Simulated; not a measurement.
# λ, α²F and ρ(T) of ReOs in the Bh ordering, part 2 of 3

Question: is the lattice of ReOs in the Bh ordering stable, and if so, what are its coupling constant and resistivity?

DFT PBEsol, scalar-relativistic, plane waves, PAW.

So far. Step 2 (Relaxing cell and atoms): The largest force is now zero by symmetry and the largest stress component 0.0088 GPa. Step 3 (Tight relaxation): The largest force is now zero by symmetry and the largest stress component 0.0015 GPa, small enough for phonons. The relaxed cell has a = 2.743, c = 4.355 Å (conventional setting).

The structure was built from a prototype and need not be the compound's stable phase.

## 4. Lattice stability: q 2×2×1, k 6×6×4

Before any scattering is computed, the phonons show whether the structure is a minimum.

Contents of input.yaml:

```yaml
crystal:
  lattice:
    - [2.7432692065, -2.901e-06, 0.0]
    - [-1.371632091, 2.3757422728, 0.0]
    - [0.0, 0.0, 4.3546898418]
  atoms:
    - { symbol: Os, position: [0.3333333333, 0.6666666667, 0.25] }
    - { symbol: Re, position: [0.6666666667, 0.3333333333, 0.75] }
kpoints:
  mp_grid: { grid: [6, 6, 4] }
hamiltonian:
  xc: pbesol
scf:
  occupations: { method: methfessel_paxton, width: 0.2 }
output:
  eigenvalues: true
phonons:
  method: dfpt
  qmesh: [2, 2, 1]
  temperatures: { t_max: 1000, t_step: 50 }
  qpath:
    path:
      - [[0.0, 0.0, 0.0], [0.5, 0.0, 0.0], [0.33333333, 0.33333333, 0.0], [0.0, 0.0, 0.0], [0.0, 0.0, 0.5], [0.5, 0.0, 0.5], [0.33333333, 0.33333333, 0.5], [0.0, 0.0, 0.5]]
      - [[0.5, 0.0, 0.5], [0.5, 0.0, 0.0]]
      - [[0.33333333, 0.33333333, 0.5], [0.33333333, 0.33333333, 0.0]]
    npoints: 10
```

Command:

```
> dft run input.yaml --threads 4 --pin off --max-ram 8192MiB --backend cpu --events-out ev --progress --plain --runs-dir out
```

Numbers of over 12 decimals in the logs are rounded to 6 here.

Output:

```text
[...]
Crystal: 2 atoms, lattice volume = 28.381 Å³
Basis set: ecut = 420 eV, 573 PW (Γ), exchange–correlation on 40×40×60 points (8 copies of the dense FFT grid, shifted against one another)
Bands: 20, of which v1, the nominal top of the filled ones, is band 16 counted from 1 (15 counted from 0)
Symmetry: 12 space group operations
k-points: 21 of 144 (time reversal used)
[...]
SCF iter   1: F=—  HF=-21988.507442 eV  |F-HF|=—  |Δ(HF+E_count)|=         —  Δρ=9.98e-3  dr2=1.43e-2  ethr=1.77e-3  ⟨swp⟩=4.9  Hψ=1705  notcnv=0
[...]
SCF iter   8: F=-21988.508391 eV  HF=-21988.508391 eV  |F-HF|=3.64e-12  |Δ(HF+E_count)|=  1.09e-11  S|Δr|=    0.00e0  Δρ=6.28e-8  dr2=6.28e-13  ethr=1.00e-12  ⟨swp⟩=6.0  Hψ=1722  notcnv=0
SCF 1 converged in 8 iterations: F = -21988.508391 eV  dr2 = 6.28e-13
[...]
phonons: the bands overlap, so this run is a metal and interpolates without the dipole-dipole term. If the crystal is really an insulator or semiconductor, its LO-TO splitting is missing
NSCF: frozen V_eff on 21 k-points
[...]
DFPT response loops at q = (0, 0, 0) (fractional): preconditioner auto → Kerker (q_TF=auto, 2.769 Å⁻¹) (partly filled bands, converged f_vac=0.000); β = 1.00, the filter's whole step (`scf.mixing.beta` (0.50) is not read by the response loops under this deck's `scf.mixing.preconditioner`; to damp them name `kerker` or `kerker_dos`, under which they read `scf.mixing.beta`, and type it under 1.00, their step now; both keys bind the ground state too); Broyden in place of MSR1
[...]
SCF converged after 8 iterations
Stability not checked: this state was not tested for a lower state beside it, because cold or Methfessel-Paxton smearing, or corrected tetrahedra, fill the levels in a way that the test cannot read (fill_not_monotonic; see scf.lower_state_search)
Free energy (F): -21988.508391 eV
[...]
Internal energy: -21988.515611 eV  (E = F + TS)
E sigma→0 (E₀):  -21988.510196 eV
Entropy (-TS):   0.007221 eV (3.610 meV/atom)
Fermi energy:    25.057941 eV
[...]
--- Band table (eV; the first three rows and the last of 21) ---
  k-point 0: bands = [... 12 lower, 22.9889, 23.8826, 23.8826, 24.2691, 24.2691, 25.5338, 27.8364, 27.8364]
  k-point 1: bands = [... 12 lower, 22.5391, 23.3022, 23.3022, 23.7490, 25.3182, 25.3182, 27.8565, 27.8565]
  k-point 2: bands = [... 12 lower, 22.2395, 22.4281, 22.8554, 22.8554, 26.5345, 26.5345, 27.3926, 27.3926]
  k-point 20: bands = [... 12 lower, 21.9251, 22.7093, 24.4163, 24.6255, 27.2648, 28.0487, 33.7155, 34.6335]
--- Phonons (Γ-DFPT): 4 representative perturbations + reference (Σ response iterations 12) ---
  ASR residual: 3.128e-5 → 0.000e0 eV/Å²; symmetrization residual: 5.071e-5 eV/Å²
  ASR residual per site (eV/Å²): 1.71e-5 3.13e-5
  Γ frequencies (cm⁻¹): 0.00 0.00 0.00 159.20 159.20 198.02
--- Phonons (arbitrary-q DFPT): 2 irreducible q on the 2×2×1 mesh ---
  q = [0.0000, 0.0000, 0.0000] (star 1, of the zone-centre solve; hermiticity 7.48e-6, symmetrization 1.84e-7): -0.00 0.00 0.00 159.20 159.20 198.02
  q = [0.0000, -0.5000, 0.0000] (star 3, 6 solved perturbations in 318 linear systems a pass and spin channel, the states on 60 of 144 k-point pairs; hermiticity 8.31e-5, symmetrization 5.74e-6): 128.24 164.47 170.42 175.18 194.41 224.41
  sum rule: each row above includes the acoustic sum rule's correction from the zone centre's row sums; it moved no ω² by more than (0.21 cm⁻¹)²
  mesh force constants: q→R imaginary residual 5.93e-18; ASR residual 3.128e-5 → 0.000e0 eV/Å²; symmetrization residual 1.776e-14 eV/Å²
  interpolated dispersion: 93 rows × 6 modes
  density of states and harmonic sums: on the 26×26×14 q-mesh, interpolated from the force constants of a 2×2×1 supercell (no non-analytic term)
  largest difference from the sums on the solved wave vectors: F 1.36e-1 eV, S 2.01e-4 and C_V 6.46e-5 eV/K
  zero-point energy: 0.060581 eV/cell   skipped modes (ω ≤ 0): 3   left out of the sums: 5.28e-5 of the cell's modes: C_V's classical limit lies that fraction below 3 k_B per atom; for a crystal, a wire or a layer, F and S can be off by more, and a phonons.interpolated_qmesh denser along its periods is the remedy for the sampling
```

Run time: 7.5 s. Hardware: 4 threads of Arm Neoverse V2, shared host; peak memory 0.46 GiB; 27 s of CPU time.

Reading the cycles: dr2 is the Hartree energy of the density residual (eV), the measure of convergence; HF is the Harris–Foulkes estimate of the energy, which meets the free energy F at convergence.

Numbers from this step:

```yaml
zero_point_energy: 0.06058 eV/cell
share_of_imaginary_modes_in_the_plain_interpolation_between_solved_wavevectors: 0
highest_frequency_solved_or_plainly_interpolated: 224.4 cm⁻¹
debye_temperature_second_moment: 309 K
```

Solved on the 2×2×1 mesh alone; all other wavevectors are interpolated, and an axis with one point has no dispersion of its own. The phonon branches at the labelled points (cm⁻¹):

```
    point  branch 1  branch 2  branch 3  branch 4  branch 5  branch 6
        Γ         0         0         0       159       159       198
  halfway        88       109       125       169       192       200
        M       128       164       170       175       194       224
  halfway       145       170       171       183       193       218
        K       165       168       181       187       200       202
  halfway       105       123       135       173       197       200
        Γ         0         0         0       159       159       198
  halfway        61        61        76       147       147       183
        A       112       112       113       113       139       141
  halfway       134       135       145       159       163       177
        L       153       154       171       177       183       224
  halfway       159       171       171       179       185       218
        H       168       168       181       187       200       200
  halfway       140       146       150       164       168       186
        A       112       112       113       113       139       141
jump to L       153       154       171       177       183       224
  halfway       136       169       169       171       190       224
        M       128       164       170       175       194       224
jump to H       168       168       181       187       200       200
  halfway       166       168       181       187       200       201
        K       165       168       181       187       200       202
```

The phonon branches as a text plot (rows in cm⁻¹):

```
    220 |      ****                      ****            ****
    210 |     *    ** ***               *    ** **
    201 |*******     *  *******                *  *          ****
    192 |       ********       *       *      ***        ********
    182 |   *     ****  ***     *        ********* *         ****
    173 |  * ******** *   **     *    ********* * * *    ****
    164 |****  ***  *****  ****       ****  ****** **    * ******
    154 |     **   *   ***     *  *  * * ****     ****
    145 |    **          *      *  ******         *** ****
    136 |         *     *        *    *             * * * **
    126 |    *  **       *        * **               *      *
    117 |     **          *       ***                 ***
    108 |   *                    **                     *
     98 |    *            *
     89 |   *             **
     79 |  *               *    **
     70 |  **
     61 |                  **   *
     51 | **                *
     42 | *                 *
     33 |*                   * *
     23 |*                   * *
     14 |
      5 |                     *
         Γ      M    K        Γ   A       L    H       A|L M|H  K
```

Lowest modes at the softest wavevector of the mesh. Modes at q = (0.000, 0.500, 0.000), with each element's share of the kinetic energy:

| mode | frequency (cm⁻¹) | Os % | Re % |
| --- | --- | --- | --- |
| 1 | 128.2 | 50 | 50 |
| 2 | 164.5 | 59 | 41 |
| 3 | 170.4 | 99 | 1 |
| 4 | 175.2 | 50 | 50 |
| 5 | 194.4 | 41 | 59 |
| 6 | 224.4 | 1 | 99 |

Displacements in mode 1 (128.2 cm⁻¹), the largest set to 1, in the home cell:
```
Os1 -1.00  0.00  0.00
Re2 -1.00  0.00  0.00
```

Displacements in mode 3 (170.4 cm⁻¹), the largest set to 1, in the home cell:
```
Os1  0.00 -1.00  0.00
Re2  0.00 -0.11  0.00
```

Among the solved wavevectors the lowest mode, translations apart, is 128 cm⁻¹, so these are real on this k mesh.

## 5. Electron–phonon run: q 2×2×1, k 6×6×4, scattering 12×12×8

A first run on coarse meshes.

input.yaml, as its differences from that of step 4:

```diff
@@ -26 +26,5 @@
     npoints: 10
+  electrical_resistivity:
+    mesh: [12, 12, 8]
+    temperatures: [20.0, 50.0, 77.0, 100.0, 150.0, 200.0, 300.0, 400.0, 600.0, 800.0]
+  electron_occupations: "off"
```

Output:

```text
[...]
Crystal: 2 atoms, lattice volume = 28.381 Å³
Basis set: ecut = 420 eV, 573 PW (Γ), exchange–correlation on 40×40×60 points (8 copies of the dense FFT grid, shifted against one another)
Bands: 20, of which v1, the nominal top of the filled ones, is band 16 counted from 1 (15 counted from 0)
Symmetry: 12 space group operations
k-points: 21 of 144 (time reversal used)
[...]
SCF iter   1: F=—  HF=-21988.507442 eV  |F-HF|=—  |Δ(HF+E_count)|=         —  Δρ=9.98e-3  dr2=1.43e-2  ethr=1.77e-3  ⟨swp⟩=4.9  Hψ=1705  notcnv=0
[...]
SCF iter   8: F=-21988.508391 eV  HF=-21988.508391 eV  |F-HF|=3.64e-12  |Δ(HF+E_count)|=  1.09e-11  S|Δr|=    0.00e0  Δρ=6.28e-8  dr2=6.28e-13  ethr=1.00e-12  ⟨swp⟩=6.0  Hψ=1722  notcnv=0
SCF 1 converged in 8 iterations: F = -21988.508391 eV  dr2 = 6.28e-13
[...]
SCF iter   1: F=—  HF=-21988.507442 eV  |F-HF|=—  |Δ(HF+E_count)|=         —  Δρ=9.98e-3  dr2=1.43e-2  ethr=1.77e-3  ⟨swp⟩=4.9  Hψ=1705  notcnv=0
[...]
SCF iter   8: F=-21988.508391 eV  HF=-21988.508391 eV  |F-HF|=7.28e-12  |Δ(HF+E_count)|=  1.09e-11  S|Δr|=    0.00e0  Δρ=6.25e-8  dr2=6.36e-13  ethr=1.00e-12  ⟨swp⟩=2.3  Hψ=838  notcnv=0
SCF 2 converged in 8 iterations: F = -21988.508391 eV  dr2 = 6.36e-13
[...]
SCF converged after 8 iterations
[...]
Free energy (F): -21988.508391 eV
[...]
Internal energy: -21988.515611 eV  (E = F + TS)
E sigma→0 (E₀):  -21988.510196 eV
Entropy (-TS):   0.007221 eV (3.610 meV/atom)
Fermi energy:    25.057941 eV
[...]
--- Band table (eV; the first three rows and the last of 21) ---
  k-point 0: bands = [... 12 lower, 22.9889, 23.8826, 23.8826, 24.2691, 24.2691, 25.5338, 27.8364, 27.8364]
  k-point 1: bands = [... 12 lower, 22.5391, 23.3022, 23.3022, 23.7490, 25.3182, 25.3182, 27.8565, 27.8565]
  k-point 2: bands = [... 12 lower, 22.2395, 22.4281, 22.8554, 22.8554, 26.5345, 26.5345, 27.3926, 27.3926]
  k-point 20: bands = [... 12 lower, 21.9251, 22.7093, 24.4163, 24.6255, 27.2648, 28.0487, 33.7155, 34.6335]
[...]
ASR residual: 1.635e-5 → 0.000e0 eV/Å²; symmetrization residual: 1.970e-7 eV/Å²
  ASR residual per site (eV/Å²): 1.63e-5 8.79e-6
  Γ frequencies (cm⁻¹): 0.00 0.00 0.00 159.20 159.20 198.02
--- Phonons (arbitrary-q DFPT): 2 irreducible q on the 2×2×1 mesh ---
[...]
interpolated dispersion: 93 rows × 6 modes
[...]
--- Electrical resistivity: potentials and phonons of a 2×2×1 supercell ---
  scattering by harmonic phonons alone, with no dipole-dipole term; scattering by other electrons, impurities, surfaces and spin disorder is left out, and so is spin–orbit coupling
  the resistivity is that of a variational response, whose dependence on the energy is improved iteratively
  at the Fermi level of each mesh (of a tensor a third of its trace):
           mesh   spin    states/(eV spin)  plasma energy (eV)         λ      λ_tr    ħω_log (meV)
        12×12×8                     0.6305              7.4599    0.4362    0.4476          19.645
          6×6×4                     0.5598              7.0549    0.3893    0.4035          19.800
  resistivity on the deck's mesh, µΩ·cm:
     T (K)       trace/3  mesh converged            xx            yy            zz    lowest order   relaxation time
     20.00     2.1738e-3              no     2.4390e-3     2.4390e-3     1.6434e-3       3.9038e-3         3.7774e-3
     50.00     2.1988e-1              no     2.4119e-1     2.4119e-1     1.7726e-1       3.4647e-1         2.3905e-1
     77.00     9.4984e-1              no      1.0365e0      1.0365e0     7.7652e-1        1.2128e0         9.7719e-1
    100.00      1.8006e0              no      1.9614e0      1.9614e0      1.4790e0        2.0948e0          1.8144e0
    150.00      3.7268e0              no      4.0533e0      4.0533e0      3.0740e0        4.0338e0          3.6941e0
    200.00      5.5510e0              no      6.0330e0      6.0330e0      4.5870e0        5.8996e0          5.4766e0
    300.00      8.9845e0              no      9.7550e0      9.7550e0      7.4433e0        9.4694e0          8.8401e0
    400.00      1.2280e1              no      1.3319e1      1.3319e1      1.0203e1        1.2920e1          1.2072e1
    600.00      1.8699e1              no      2.0227e1      2.0227e1      1.5642e1        1.9650e1          1.8366e1
    800.00      2.5015e1              no      2.6979e1      2.6979e1      2.1087e1        2.6276e1          2.4553e1
  mean free path at 20 K (of a tensor a third of its trace): 37957 nm by what each carries, 30027 by the Fermi surface alone
[...]
Hall coefficient in a weak field at 50 K (a third of the trace): 1.258e-10 m³/C (as a tensor it moves by 29.3 % between the two finest meshes); by each state's relaxation time: 1.527e-10 m³/C; by a constant relaxation time: (none: it, or that of a finer mesh, parts from a neighbouring mesh's by over half of the finer one's)
[...]
the resistivity times a path that all electrons share, by the Fermi surface of the deck's mesh alone (a third of the trace): 6.481e-16 Ω·m²
  not converged in the mesh (λ; λ_tr; the resistivity at 20 K by 48.38 %; the resistivity at 50 K by 11.87 %; the resistivity at 77 K by 8.91 %; the resistivity at 100 K by 6.90 %; the resistivity at 150 K by 5.99 %; the resistivity at 200 K by 7.19 %; the resistivity at 300 K by 9.52 %; the resistivity at 400 K by 11.24 %; the resistivity at 600 K by 12.94 %; the resistivity at 800 K by 13.03 %): between neighbourin [...]
  vibrations of 4 cells: unjudged by the run; compare a larger repeat
  the changes of the potential over all sites missed a rigid shift's by 0.00 % (the site terms' by 0.02 %)
  between the force constants' wavevectors the phonons are obtained by Fourier interpolation alone: phonons.electron_occupations is off
```

The job ended after 41 s (4 threads; peak memory 0.56 GiB; 2.5 min of CPU time).

This step gave:

```yaml
resistivity_at_300_k: 8.984 μΩ cm, mean of the axes
coupling_constant_lambda: 0.4362
density_of_states_at_the_fermi_level: 0.6305 states/eV a spin and cell
log_mean_phonon_energy_omega_log: 19.65 meV
transport_coupling_constant_lambda_tr: 0.442, 0.442, 0.4588 (xx, yy, zz)
drude_plasma_energy: 7.012, 7.012, 8.283 eV (xx, yy, zz)
resistivity_times_mean_free_path: 7.111, 7.111, 5.221 × 10⁻¹⁶ Ω m² (xx, yy, zz)
second_moment_phonon_energy_omega: 20.6 meV, from the broadened α²F curve
coupling_lambda_by_branch: 0.0761, 0.0666, 0.0926, 0.0575, 0.0818, 0.0617 (branches by rank of frequency)
```

Phonon-limited, linearised Boltzmann equation on a 12x12x8 mesh. Resistivity against temperature; values in μΩ cm:

| temperature (K) | along x | along z |
| --- | --- | --- |
| 20 | 0.00244 | 0.00164 |
| 50 | 0.241 | 0.177 |
| 77 | 1.04 | 0.776 |
| 100 | 1.96 | 1.48 |
| 150 | 4.05 | 3.07 |
| 200 | 6.03 | 4.59 |
| 300 | 9.76 | 7.44 |
| 400 | 13.3 | 10.2 |
| 600 | 20.2 | 15.6 |
| 800 | 27.0 | 21.1 |

By its own test the run is not converged in the mesh. λ = 0.436 and 8.98 μΩ cm at 300 K. The run's own test puts 10 % between its two finest meshes on the component of the resistivity at 300 K that moves most, so it is not converged. By the run's own test λ moves by 11 % between its two finest scattering meshes.

## 6. Electron–phonon run: q 3×3×2, k 9×9×6, scattering 18×18×8

The next rung changes the q mesh, which sets the reach of the force constants and couplings; the k mesh of the density and its response; the scattering mesh, which samples the Fermi surface; the phonon self-energy between the q points, now taken in.

input.yaml, as its differences from that of step 5:

```diff
@@ -9,3 +9,3 @@
 kpoints:
-  mp_grid: { grid: [6, 6, 4] }
+  mp_grid: { grid: [9, 9, 6] }
 hamiltonian:
@@ -18,3 +18,3 @@
   method: dfpt
-  qmesh: [2, 2, 1]
+  qmesh: [3, 3, 2]
   temperatures: { t_max: 1000, t_step: 50 }
@@ -27,4 +27,3 @@
   electrical_resistivity:
-    mesh: [12, 12, 8]
+    mesh: [18, 18, 8]
     temperatures: [20.0, 50.0, 77.0, 100.0, 150.0, 200.0, 300.0, 400.0, 600.0, 800.0]
-  electron_occupations: "off"
```

Output:

```text
[...]
Crystal: 2 atoms, lattice volume = 28.381 Å³
Basis set: ecut = 420 eV, 573 PW (Γ), exchange–correlation on 40×40×60 points (8 copies of the dense FFT grid, shifted against one another)
Bands: 20, of which v1, the nominal top of the filled ones, is band 16 counted from 1 (15 counted from 0)
Symmetry: 12 space group operations
k-points: 48 of 486 (time reversal used)
[...]
600.00      1.9788e1              no      2.0897e1      2.0897e1      1.7568e1        2.0714e1          1.9182e1
    800.00      2.6486e1              no      2.7951e1      2.7951e1      2.3554e1        2.7722e1          2.5666e1
[...]
vibrations of 18 cells: unjudged by the run; compare a larger repeat
[...]
at the force constants' own smearing the fine mesh and the k-points of their solves give squared frequencies that differ by 9.1 % of the larger at the most, at (0, 0, 0)
[key lines of the parts left out:]
SCF converged after 8 iterations
Free energy (F): -21988.489319 eV
Fermi energy:    25.075054 eV
```

The job ended after 3.9 min (4 threads; peak memory 2.4 GiB).

Numbers from this step:

```
zero point energy                                 : 0.06103 eV/cell
highest frequency, solved or plainly interpolated : 230.4 cm⁻¹
Debye temperature (second moment)                 : 312 K
resistivity at 300 K                              : 9.57 μΩ cm, mean of the axes
coupling constant λ                               : 0.473
density of states at the Fermi level              : 0.6413 states/eV a spin and cell
log mean phonon energy ħω_log                     : 18.99 meV
transport coupling constant λ_tr                  : 0.4679, 0.4679, 0.5404 (xx, yy, zz)
Drude plasma energy                               : 7.098, 7.098, 8.333 eV (xx, yy, zz)
resistivity times mean free path                  : 6.996, 6.996, 5.133 × 10⁻¹⁶ Ω m² (xx, yy, zz)
second-moment phonon energy ħω₂                   : 19.91 meV, from the broadened α²F curve
coupling λ by branch                              : 0.0908, 0.0798, 0.0912, 0.0712, 0.0838, 0.0564 (branches by rank of frequency)
```

The Eliashberg function α²F has structure finer than the step of the table below, so its rows give means over 1 meV, whole bins alone (the curve runs from 0.109 to 27.9 meV). Peaks (meV: height): α²F 16.1: 0.476, 17.6: 0.462, 19.4: 0.520, 21.8: 0.414, 22.9: 0.614; α²F tr 16.1: 0.521, 17.6: 0.488, 19.4: 0.534, 22.9: 0.734.

Eliashberg function α²F against phonon energy; means over each step:

```csv
phonon energy (meV),α²F,α²F tr
2,5.3e-5,0
3,3.5e-4,4.4e-5
4,0.00105,1.7e-4
5,0.00196,4.7e-4
6,0.00338,0.00104
7,0.00528,0.00193
8,0.00767,0.00334
9,0.0105,0.00543
10,0.0144,0.00856
11,0.0202,0.0135
12,0.0300,0.0227
13,0.0446,0.0367
14,0.0712,0.0628
15,0.196,0.211
16,0.363,0.399
17,0.319,0.338
18,0.326,0.333
19,0.484,0.487
20,0.452,0.459
21,0.403,0.405
22,0.367,0.372
23,0.528,0.638
24,0.372,0.427
25,0.231,0.252
26,0.202,0.228
27,0.136,0.152
```

By its own test the run is not converged in the mesh. λ = 0.473 and 9.57 μΩ cm at 300 K, against 0.436 and 8.98 in the run with q 2×2×1, k 6×6×4, scattering 12×12×8 (+8.4 % and +6.5 %). The run's own test puts 30 % between its two finest meshes on the component of the resistivity at 300 K that moves most, more than that change.

(Part 2 of 3 ends here.)

[Logs are printed without paths, hosts, clocks, repeated set-up lines and the standing remarks that a program may print on its own settings, such as how far it seeks lower states.]

[Hosts, paths, dates, database ids (printed as entryN), source tags and the programs' standing remarks are cut or masked in the printed files.]
